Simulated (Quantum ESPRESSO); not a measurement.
# 1T-HfSSe, 1 layer: a series in biaxial strain, part 5 of 8

Wanted: a table for 1T-HfSSe, 1 layer against biaxial strain, and what can be fitted to it.

Quantum ESPRESSO 7.5; plane-wave DFT, PBE, GBRV ultrasoft pseudopotentials.

So far. Step 3 (Relaxing the ions, -4 %): The relaxation lowers the energy by 18 meV an atom. Step 6 (Band structure, -4 %): Along this path the valence top lies at Γ and the conduction bottom at M.

**7. SCF with pw.x, -4 %**

Level of this step: plane-wave DFT, PBE, PseudoDojo fully relativistic norm-conserving pseudopotentials (Quantum ESPRESSO 7.5).

The input, m0.soc.in:

```
&control
  prefix = 'm0.soc'
  outdir = './out'
  pseudo_dir = './pseudo'
  calculation = 'scf'
  tprnfor = .true.
/
&system
  ibrav = 0
  nat = 3
  ntyp = 3
  ecutwfc = 78
  ecutrho = 312
  occupations = 'smearing'
  smearing = 'fd'
  degauss = 0.002
  noncolin = .true.
  lspinorb = .true.
  nbnd = 40
/
&electrons
  conv_thr = 1e-07
  mixing_beta = 0.4
  electron_maxstep = 120
  mixing_mode = 'plain'
/
ATOMIC_SPECIES
  Se  78.9710  Se.dojo-fr-pbe-0.4-standard.upf
  Hf  178.4900  Hf.dojo-fr-pbe-0.4-standard.upf
  S   32.0600  S.dojo-fr-pbe-0.4-standard.upf
CELL_PARAMETERS angstrom
  3.56508485568000 0.00000000000000 0.00000000000000
  -1.78254242784000 3.08745405120000 0.00000000000000
  0.00000000000000 0.00000000000000 18.36212157500000
ATOMIC_POSITIONS crystal
  Se  0.666666666700 0.333333333300 0.414588349200
  Hf  0.000000000000 0.000000000000 0.506312069800
  S   0.333333333300 0.666666666700 0.585708400700
K_POINTS automatic
  6 6 1 0 0 0
```

Started as:

```console
$ OMP_NUM_THREADS=1 mpirun -n 4 pw.x -nk 2 -in m0.soc.in > m0.soc.out
```

Log:

```text
[banner, memory and clock lines left out]
Program PWSCF v.7.5 starts
[citation notice left out]

[...]
Message from routine setup:
[...]
bravais-lattice index     =            0
     lattice parameter (alat)  =       6.7370  a.u.
     unit-cell volume          =    1363.9229 (a.u.)^3
     number of atoms/cell      =            3
     number of atomic types    =            3
     number of electrons       =        34.00
     number of Kohn-Sham states=           40
     kinetic-energy cutoff     =      78.0000  Ry
     charge density cutoff     =     312.0000  Ry
     scf convergence threshold =      1.0E-07
     mixing beta               =       0.4000
     number of iterations used =            8  plain     mixing
     Exchange-correlation= PBE
                           (   1   4   3   4   0   0   0)
     Non magnetic calculation with spin-orbit

[...]
PseudoPot. # 1 for Se read from file:
     ./pseudo/Se.dojo-fr-pbe-0.4-standard.upf
     Pseudo is Norm-conserving + core correction, Zval = 16.0
     Generated using ONCVPSP code by D. R. Hamann
     Using radial grid of 1214 points, 10 beta functions with:
                l(1) =   0
                l(2) =   0
                l(3) =   1
                l(4) =   1
                l(5) =   1
                l(6) =   1
                l(7) =   2
                l(8) =   2
                l(9) =   2
               l(10) =   2

     PseudoPot. # 2 for Hf read from file:
     ./pseudo/Hf.dojo-fr-pbe-0.4-standard.upf
     Pseudo is Norm-conserving + core correction, Zval = 12.0
     Generated using ONCVPSP code by D. R. Hamann
     Using radial grid of 1716 points, 14 beta functions with:
                l(1) =   0
                l(2) =   0
                l(3) =   1
                l(4) =   1
                l(5) =   1
                l(6) =   1
                l(7) =   2
                l(8) =   2
                l(9) =   2
               l(10) =   2
               l(11) =   3
               l(12) =   3
               l(13) =   3
               l(14) =   3

     PseudoPot. # 3 for S  read from file:
     ./pseudo/S.dojo-fr-pbe-0.4-standard.upf
     Pseudo is Norm-conserving + core correction, Zval =  6.0
     Generated using ONCVPSP code by D. R. Hamann
     Using radial grid of 1146 points, 10 beta functions with:
                l(1) =   0
                l(2) =   0
                l(3) =   1
                l(4) =   1
                l(5) =   1
                l(6) =   1
                l(7) =   2
                l(8) =   2
                l(9) =   2
               l(10) =   2

     atomic species   valence    mass     pseudopotential
     Se               16.00    78.97100     Se( 1.00)
     Hf               12.00   178.49000     Hf( 1.00)
     S                 6.00    32.06000     S ( 1.00)

      6 Sym. Ops. (no inversion) found

[...]
number of k points=     7  Fermi-Dirac smearing, width (Ry)=  0.0020
[...]
Dense  grid:   126705 G-vectors     FFT dimensions: (  40,  40, 200)

     Initial potential from superposition of free atoms

     starting charge      33.9980, renormalised to      34.0000

     negative rho (up, down):  9.807E-06 0.000E+00
     Starting wfcs are   46 randomized atomic wfcs

     per-process dynamical memory:   132.0 Mb

     Self-consistent Calculation

     iteration #  1     ecut=    78.00 Ry     beta= 0.40
     Davidson diagonalization with overlap
     ethr =  1.00E-02,  avg # of iterations =  2.0

     Threshold (ethr) on eigenvalues was too large:
     Diagonalizing with lowered threshold

     Davidson diagonalization with overlap
     ethr =  4.90E-04,  avg # of iterations =  2.1

     negative rho (up, down):  4.155E-06 0.000E+00

     total energy              =    -377.85552637 Ry
     estimated scf accuracy    <       0.15844084 Ry

     iteration #  2     ecut=    78.00 Ry     beta= 0.40
[...]
negative rho (up, down):  1.984E-06 0.000E+00

[...]
total energy              =    -377.87436148 Ry
     estimated scf accuracy    <       0.03827353 Ry

     iteration #  3     ecut=    78.00 Ry     beta= 0.40
[...]
negative rho (up, down):  7.930E-07 0.000E+00

[...]
total energy              =    -377.88201515 Ry
     estimated scf accuracy    <       0.00861531 Ry

     iteration #  4     ecut=    78.00 Ry     beta= 0.40
[...]
negative rho (up, down):  4.916E-07 0.000E+00

[...]
total energy              =    -377.88286616 Ry
     estimated scf accuracy    <       0.00380300 Ry

     iteration #  5     ecut=    78.00 Ry     beta= 0.40
[...]
negative rho (up, down):  2.498E-08 0.000E+00

[...]
total energy              =    -377.88348190 Ry
     estimated scf accuracy    <       0.00097756 Ry

     iteration #  6     ecut=    78.00 Ry     beta= 0.40
[...]
total energy              =    -377.88355610 Ry
     estimated scf accuracy    <       0.00011153 Ry

     iteration #  7     ecut=    78.00 Ry     beta= 0.40
[...]
total energy              =    -377.88358243 Ry
     estimated scf accuracy    <       0.00000683 Ry

     iteration #  8     ecut=    78.00 Ry     beta= 0.40
[...]
total energy              =    -377.88358354 Ry
     estimated scf accuracy    <       0.00000183 Ry

     iteration #  9     ecut=    78.00 Ry     beta= 0.40
[...]
total energy              =    -377.88358405 Ry
     estimated scf accuracy    <       0.00000077 Ry

     iteration # 10     ecut=    78.00 Ry     beta= 0.40
[...]
End of self-consistent calculation

          k = 0.0000 0.0000 0.0000 ( 15973 PWs)   bands (ev):

   -62.7333 -62.7333 -47.9121 -47.9121 -47.9097 -47.9097 -47.0195 -47.0195
   -47.0195 -47.0195 -47.0128 -47.0128 -37.0275 -37.0275 -29.3425 -29.3425
   -29.2393 -29.2393 -14.1164 -14.1164 -12.9052 -12.9052  -5.4434  -5.4434
    -3.3099  -3.3099  -3.3082  -3.3082  -2.2068  -2.2068  -0.5573  -0.5573
    -0.2954  -0.2954   1.0154   1.0154   1.0855   1.0855   1.4405   1.4405

          k = 0.0000 0.1925 0.0000 ( 15921 PWs)   bands (ev):

   -62.7312 -62.7312 -47.9121 -47.9120 -47.9096 -47.9096 -47.0196 -47.0195
   -47.0193 -47.0192 -47.0126 -47.0126 -37.0382 -37.0376 -29.3539 -29.3490
   -29.2824 -29.2811 -13.8021 -13.7907 -12.8704 -12.8615  -5.0614  -5.0598
    -4.0854  -4.0340  -3.2206  -3.2086  -2.4050  -2.2968  -1.7635  -1.5848
    -1.1069  -1.0625   0.7789   0.7955   1.8482   1.8490   2.0371   2.0697

[...]
the Fermi energy is    -0.2313 ev

!    total energy              =    -377.88358418 Ry
     estimated scf accuracy    <       0.00000002 Ry
     smearing contrib. (-TS)   =      -0.00007630 Ry
     internal energy E=F+TS    =    -377.88350788 Ry

     The total energy is F=E-TS. E is the sum of the following terms:
     one-electron contribution =   -1384.15643536 Ry
     hartree contribution      =     688.85446447 Ry
     xc contribution           =     -83.44908838 Ry
     ewald contribution        =     400.86755138 Ry

     convergence has been achieved in  10 iterations

     Forces acting on atoms (cartesian axes, Ry/au):

     atom    1 type  1   force =     0.00000000    0.00000000    0.00031699
     atom    2 type  2   force =     0.00000000    0.00000000   -0.00022027
     atom    3 type  3   force =     0.00000000    0.00000000   -0.00009673

     Total force =     0.000398     Total SCF correction =     0.000207
     SCF correction compared to forces is large: reduce conv_thr to get better values

[...]
```

Elapsed: 1.7 min, on 4 MPI ranks of Arm Neoverse N1, shared host; peak memory 0.97 GiB; 6.7 min of CPU time.

Numbers from this step:

| Quantity | Value |
| --- | --- |
| free energy | -5141.3681 eV |
| energy at zero smearing | -5141.3676 eV |
| Fermi energy | -0.2313 eV |
| valence top, on the run's zero | -0.2954 eV |
| conduction bottom, on the run's zero | -0.1356 eV |
| gap by band count | 0.1599 eV |

**8. Bands along a path, -4 %**

The input, m0.soc.bands.in:

```
&control
  prefix = 'm0.soc.bands'
  outdir = './out'
  pseudo_dir = './pseudo'
  calculation = 'bands'
/
&system
  ibrav = 0
  nat = 3
  ntyp = 3
  ecutwfc = 78
  ecutrho = 312
  occupations = 'smearing'
  smearing = 'fd'
  degauss = 0.002
  noncolin = .true.
  lspinorb = .true.
  nbnd = 40
/
&electrons
  conv_thr = 1e-07
  mixing_beta = 0.4
  electron_maxstep = 120
  mixing_mode = 'plain'
/
ATOMIC_SPECIES
  Se  78.9710  Se.dojo-fr-pbe-0.4-standard.upf
  Hf  178.4900  Hf.dojo-fr-pbe-0.4-standard.upf
  S   32.0600  S.dojo-fr-pbe-0.4-standard.upf
CELL_PARAMETERS angstrom
  3.56508485568000 0.00000000000000 0.00000000000000
  -1.78254242784000 3.08745405120000 0.00000000000000
  0.00000000000000 0.00000000000000 18.36212157500000
ATOMIC_POSITIONS crystal
  Se  0.666666666700 0.333333333300 0.414588349200
  Hf  0.000000000000 0.000000000000 0.506312069800
  S   0.333333333300 0.666666666700 0.585708400700
K_POINTS crystal_b
4
  0.0000000000 0.0000000000 0.0000000000 10
  0.5000000000 0.0000000000 0.0000000000 10
  0.3333333333 0.3333333333 0.0000000000 10
  0.0000000000 0.0000000000 0.0000000000 1
```

Started as:

```console
$ cp -r out/m0.soc.save out/m0.soc.bands.save
$ cp out/m0.soc.xml out/m0.soc.bands.xml
$ OMP_NUM_THREADS=1 mpirun -n 4 pw.x -nk 4 -in m0.soc.bands.in > m0.soc.bands.out
```

Log:

```text
[banner, memory and clock lines left out]
Program PWSCF v.7.5 starts
[citation notice left out]

[...]
Message from routine setup:
[...]
bravais-lattice index     =            0
     lattice parameter (alat)  =       6.7370  a.u.
     unit-cell volume          =    1363.9229 (a.u.)^3
     number of atoms/cell      =            3
     number of atomic types    =            3
     number of electrons       =        34.00
     number of Kohn-Sham states=           40
     kinetic-energy cutoff     =      78.0000  Ry
     charge density cutoff     =     312.0000  Ry
     Exchange-correlation= PBE
                           (   1   4   3   4   0   0   0)
     Non magnetic calculation with spin-orbit

[...]
PseudoPot. # 1 for Se read from file:
     ./pseudo/Se.dojo-fr-pbe-0.4-standard.upf
     Pseudo is Norm-conserving + core correction, Zval = 16.0
     Generated using ONCVPSP code by D. R. Hamann
     Using radial grid of 1214 points, 10 beta functions with:
                l(1) =   0
                l(2) =   0
                l(3) =   1
                l(4) =   1
                l(5) =   1
                l(6) =   1
                l(7) =   2
                l(8) =   2
                l(9) =   2
               l(10) =   2

     PseudoPot. # 2 for Hf read from file:
     ./pseudo/Hf.dojo-fr-pbe-0.4-standard.upf
     Pseudo is Norm-conserving + core correction, Zval = 12.0
     Generated using ONCVPSP code by D. R. Hamann
     Using radial grid of 1716 points, 14 beta functions with:
                l(1) =   0
                l(2) =   0
                l(3) =   1
                l(4) =   1
                l(5) =   1
                l(6) =   1
                l(7) =   2
                l(8) =   2
                l(9) =   2
               l(10) =   2
               l(11) =   3
               l(12) =   3
               l(13) =   3
               l(14) =   3

     PseudoPot. # 3 for S  read from file:
     ./pseudo/S.dojo-fr-pbe-0.4-standard.upf
     Pseudo is Norm-conserving + core correction, Zval =  6.0
     Generated using ONCVPSP code by D. R. Hamann
     Using radial grid of 1146 points, 10 beta functions with:
                l(1) =   0
                l(2) =   0
                l(3) =   1
                l(4) =   1
                l(5) =   1
                l(6) =   1
                l(7) =   2
                l(8) =   2
                l(9) =   2
               l(10) =   2

     atomic species   valence    mass     pseudopotential
     Se               16.00    78.97100     Se( 1.00)
     Hf               12.00   178.49000     Hf( 1.00)
     S                 6.00    32.06000     S ( 1.00)

      6 Sym. Ops. (no inversion) found

[...]
number of k points=    31  Fermi-Dirac smearing, width (Ry)=  0.0020
[...]
Dense  grid:   126705 G-vectors     FFT dimensions: (  40,  40, 200)

     The potential is recalculated from file :
     ./out/m0.soc.bands.save/charge-density

     Starting wfcs are   46 randomized atomic wfcs

     Band Structure Calculation
     Davidson diagonalization with overlap

     ethr =  2.94E-10,  avg # of iterations = 35.2

     End of band structure calculation

          k = 0.0000 0.0000 0.0000 ( 15973 PWs)   bands (ev):

   -62.7347 -62.7347 -47.9111 -47.9111 -47.9088 -47.9088 -47.0185 -47.0185
   -47.0185 -47.0185 -47.0119 -47.0119 -37.0288 -37.0288 -29.3436 -29.3436
   -29.2406 -29.2406 -14.1163 -14.1163 -12.9050 -12.9050  -5.4436  -5.4436
    -3.3101  -3.3101  -3.3085  -3.3085  -2.2066  -2.2066  -0.5570  -0.5570
    -0.2952  -0.2952   1.0148   1.0148   1.0849   1.0849   1.4400   1.4400

          k = 0.0500 0.0289 0.0000 ( 15941 PWs)   bands (ev):

   -62.7345 -62.7345 -47.9111 -47.9111 -47.9087 -47.9087 -47.0185 -47.0185
   -47.0185 -47.0184 -47.0118 -47.0118 -37.0299 -37.0297 -29.3448 -29.3434
   -29.2452 -29.2452 -14.0873 -14.0842 -12.9035 -12.8992  -5.4076  -5.4050
    -3.4436  -3.4158  -3.2988  -3.2953  -2.1147  -2.1146  -0.7774  -0.7334
    -0.4760  -0.4606   1.0579   1.0683   1.1776   1.1853   1.5135   1.5203

[...]
```

Elapsed: 4.1 min, on 4 MPI ranks; peak memory 1 GiB.

Read from the output:

- valence top, on the run's zero: -0.2952 eV
- conduction bottom, on the run's zero: -0.1360 eV
- gap by band count: 0.1592 eV

Band numbers count within the set of bands kept for display. Electronic bands along the path, in eV, zero at the highest filled level of the SCF mesh; v1 is the highest filled band, c1 the lowest empty one:

| point | v4 | v3 | v2 | v1 | c1 | c2 | c3 | c4 |
| --- | --- | --- | --- | --- | --- | --- | --- | --- |
| Γ | -0.26 | -0.26 | 0.00 | 0.00 | 1.31 | 1.31 | 1.38 | 1.38 |
| halfway | -1.56 | -1.45 | -1.11 | -1.06 | 0.69 | 0.71 | 2.55 | 2.60 |
| M | -2.17 | -2.17 | -1.27 | -1.27 | 0.16 | 0.16 | 3.57 | 3.57 |
| halfway | -2.63 | -2.55 | -2.20 | -2.07 | 1.16 | 1.18 | 3.18 | 3.25 |
| K | -2.75 | -2.63 | -2.61 | -2.55 | 2.32 | 2.32 | 2.49 | 2.65 |
| halfway | -2.04 | -1.98 | -1.43 | -1.33 | 1.38 | 1.50 | 1.78 | 1.92 |
| Γ | -0.26 | -0.26 | 0.00 | 0.00 | 1.31 | 1.31 | 1.38 | 1.38 |

Along this path the valence top lies at Γ and the conduction bottom at M.

(Part 5 of 8 ends here.)

[Logs are printed without paths, hosts, clocks, repeated set-up lines and the standing remarks that a program may print on its own settings, such as how far it seeks lower states.]

[Hosts, paths, dates, database ids (printed as entryN), source tags and the programs' standing remarks are cut or masked in the printed files.]

[Maps of the electrostatic potential energy from the unnamed code leave out the sawtooth potential of an applied field or a dipole correction, so their vacuum need not be flat; planar profiles and work functions include it.]
